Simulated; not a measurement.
# Simulated STM of Pt(110)-(2x1)-Sb surface alloy, part 2 of 2

Aim: Tersoff-Hamann images and vacuum spectra of Pt(110)-(2x1)-Sb surface alloy.

Plane-wave DFT, PBEsol, built-in PAW (the session's first sound run).

So far, work function, upper face (eV): step 2 (relaxation) 4.53; step 3 (band densities for the images) 4.51.

### 4. Varying the input

A run with a changed input: it repeats the earlier run that gave the images with kpoints.mp_grid.grid from [16, 12, 1] to [4, 3, 1]; its output block differs too.

The input, input.yaml:

```yaml
crystal:
  lattice:
    - [3.92, 0.0, 0.0]
    - [0.0, 5.5437171645, 0.0]
    - [0.0, 0.0, 22.8917171645]
  atoms:
    - { symbol: Pt, position: [0.0, 0.0, 0.3713133418] }
    - { symbol: Pt, position: [0.0, 0.5, 0.3713133418] }
    - { symbol: Pt, position: [0.5, 0.25, 0.4318561696] }
    - { symbol: Pt, position: [0.5, 0.75, 0.4318561696] }
    - { symbol: Pt, position: [0.0, 0.0, 0.4897376987] }
    - { symbol: Pt, position: [0.0, 0.5, 0.4933999562] }
    - { symbol: Pt, position: [0.5, 0.2513921172, 0.5571878272] }
    - { symbol: Pt, position: [0.5, 0.7486078828, 0.5571878272] }
    - { symbol: Pt, position: [0.0, 0.0, 0.607456144] }
    - { symbol: Sb, position: [0.0, 0.5, 0.6158799731] }
kpoints:
  mp_grid: { grid: [4, 3, 1] }
hamiltonian:
  xc: pbesol
scf:
  occupations: { method: fermi_dirac, width: 0.05 }
  convergence: { dr2_threshold: 1.0e-09 }
  n_extra_bands: 22
efield:
  axis: 3
  dipole_correction: true
  ramp_position: 0.97
  ramp_width: 0.06
output:
  band_densities: [{ e_range: [-1.0, 0] }, { e_range: [0, 1.0] }]
  write_potential: true
  write_density: true
  volumetric_format: npy
```

Command:

```
dft run input.yaml --threads 4 --pin off --max-ram 6144MiB --backend cpu --events-out ev --progress --plain --runs-dir out
```

It took 6.9 s on 4 threads of Intel Xeon 6975P-C (Granite Rapids), shared host; peak memory 1.4 GiB; 26 s of CPU time.

```csv
quantity,this run,earlier run,difference
"work function, upper face (eV)",4.499,4.507,-0.0078
"work function, lower face (eV)",5.336,5.375,-0.040
dipole along the normal (e·Å),0.1005,0.1043,-0.0038
decay constant at -1 V (Å⁻¹),1.227,1.220,0.0077
"corrugation at -1 V, setpoint from 3 Å (Å)",0.5296,0.5369,-0.0073
decay constant at +1 V (Å⁻¹),1.081,1.124,-0.043
"corrugation at +1 V, setpoint from 3 Å (Å)",0.4325,0.4964,-0.064
```

What moves beyond 0.01 in its unit (for the dipole 0.5 % and 5e-5 e·Å, for corrugations under 0.1 Å a tenth of their size): dipole along the normal (-0.00384 e·Å), corrugation at +1 V, setpoint from 3 Å (-0.0639 Å), decay constant at +1 V (-0.0434 Å⁻¹) and work function, lower face (-0.0398 eV).

The change shows in the results, which are not taken further.

### 5. Varying the input

Another changed input: it repeats the earlier run that gave the images with scf.occupations.method from fermi_dirac to cold and scf.occupations.width from 0.05 to 0.005; its output block differs too.

Changes to input.yaml since step 4:

```diff
@@ -17,3 +17,3 @@
 kpoints:
-  mp_grid: { grid: [4, 3, 1] }
+  mp_grid: { grid: [16, 12, 1] }
 hamiltonian:
@@ -21,3 +21,3 @@
 scf:
-  occupations: { method: fermi_dirac, width: 0.05 }
+  occupations: { method: cold, width: 0.005 }
   convergence: { dr2_threshold: 1.0e-09 }
```

Elapsed: 75 s, on 4 threads; peak memory 3.8 GiB.

This step gave:

| Property | Result |
| --- | --- |
| work function, upper face | 4.496 eV |
| work function, lower face | 5.381 eV |
| dipole along the normal | 0.1064 e·Å |
| decay constant at -1 V | 1.219 Å⁻¹ |
| decay constant at +1 V | 1.123 Å⁻¹ |
| step between the vacuum levels | -0.8857 eV |

Tip height over the top atom over a1 and a2. Constant current at the density 1.475e-04 e/Å^3, sample bias -1 V.

Ten even steps from '0' (2.71 Å) to '9' (3.25 Å):
```
666666554433322333445566666
666665544332222223344556666
666555443322111122334455566
666555443221100112234455566
666655443211000011234455666
777665543211000011234556677
888776654321000012345667788
998887665421100112456678889
999988765432111123456788999
999988765432111123456788999
999988765432111123456788999
998887665421100112456678889
888776654321000012345667788
777665543211000011234556677
666655443211000011234455666
666555443221100112234455566
666555443322111122334455566
666665544332222223344556666
666666554433322333445566666
766666554433322333445566666
```
Columns: a1 from 0 to 0.963; rows upwards: a2 from 0 to 0.95.

Tip height over the top atom over a1 and a2. Constant current at the density 2.639e-04 e/Å^3, sample bias +1 V.

Ten even steps from '0' (2.70 Å) to '9' (3.20 Å):
```
999888766554433445566788899
888887765543333334556778888
887776654432222223445667778
777665543321111112334556677
776665443211000011234456667
777665543210000001234556677
888776554321000012345567788
998887654321000012345678889
999988765432100123456788999
999988765432111123456788999
999988765432100123456788999
998887654321000012345678889
888776554321000012345567788
777665543210000001234556677
776665443211000011234456667
777665543321111112334556677
887776654432222223445667778
888887765543333334556778888
999888766554433445566788899
999988776554444445567788999
```
Columns: a1 from 0 to 0.963; rows upwards: a2 from 0 to 0.95.

```csv
quantity,this run,earlier run,difference
"work function, upper face (eV)",4.496,4.507,-0.011
"work function, lower face (eV)",5.381,5.375,0.0060
dipole along the normal (e·Å),0.1064,0.1043,0.0020
decay constant at -1 V (Å⁻¹),1.219,1.220,-0.0011
"corrugation at -1 V, setpoint from 3 Å (Å)",0.5368,0.5369,-1.1e-4
decay constant at +1 V (Å⁻¹),1.123,1.124,-0.0010
"corrugation at +1 V, setpoint from 3 Å (Å)",0.4961,0.4964,-3.1e-4
```

What moves beyond 0.01 in its unit (for the dipole 0.5 % and 5e-5 e·Å, for corrugations under 0.1 Å a tenth of their size): dipole along the normal (+0.00202 e·Å) and work function, upper face (-0.0109 eV).

### 6. Summary of results

| Property | Result |
| --- | --- |
| work function | 4.51 eV |
| filled states, sample bias -0.3 V, setpoint the mean density at 3 Å | corrugation 0.73 Å, highest over Pt |
| filled states, sample bias -0.3 V, setpoint the mean density at 4.5 Å | corrugation 0.39 Å, highest over Pt |
| filled states, sample bias -1 V, setpoint the mean density at 3 Å | corrugation 0.54 Å, highest over Sb |
| filled states, sample bias -1 V, setpoint the mean density at 4.5 Å | corrugation 0.20 Å, highest over Sb |
| filled states, sample bias -2 V, setpoint the mean density at 3 Å | corrugation 0.53 Å, highest over Sb |
| filled states, sample bias -2 V, setpoint the mean density at 4.5 Å | corrugation 0.20 Å, highest over Sb |
| empty states, sample bias +0.3 V, setpoint the mean density at 3 Å | corrugation 0.77 Å, highest over Pt |
| empty states, sample bias +0.3 V, setpoint the mean density at 4.5 Å | corrugation 0.50 Å, highest over Pt |
| empty states, sample bias +1 V, setpoint the mean density at 3 Å | corrugation 0.50 Å, highest over Sb |
| empty states, sample bias +1 V, setpoint the mean density at 4.5 Å | corrugation 0.23 Å, highest over Pt |
| empty states, sample bias +2 V, setpoint the mean density at 3 Å | corrugation 0.57 Å, highest over Sb |
| empty states, sample bias +2 V, setpoint the mean density at 4.5 Å | corrugation 0.30 Å, highest over Sb |

The bright spots lie over Pt or, by bias and height, over Sb in the filled states and over Pt or, by bias and height, over Sb in the empty states, with corrugations from 0.20 to 0.77 Å. Between 3 and 5 Å the density falls as exp(−2κz) with κ from 1.01 to 1.26 Å⁻¹, so the current drops by a factor of 7.5 to 12 per ångström. The Tersoff-Hamann model takes an s-wave tip and leaves out forces between tip and sample. The in-plane cell was held at the value typed in, not relaxed. Spin-orbit coupling is left out, which matters for the bands of elements this heavy.

[Logs are printed without paths, hosts, clocks, repeated set-up lines and the standing remarks that a program may print on its own settings, such as how far it seeks lower states.]

[Hosts, paths, dates, database ids (printed as entryN), source tags and the programs' standing remarks are cut or masked in the printed files.]
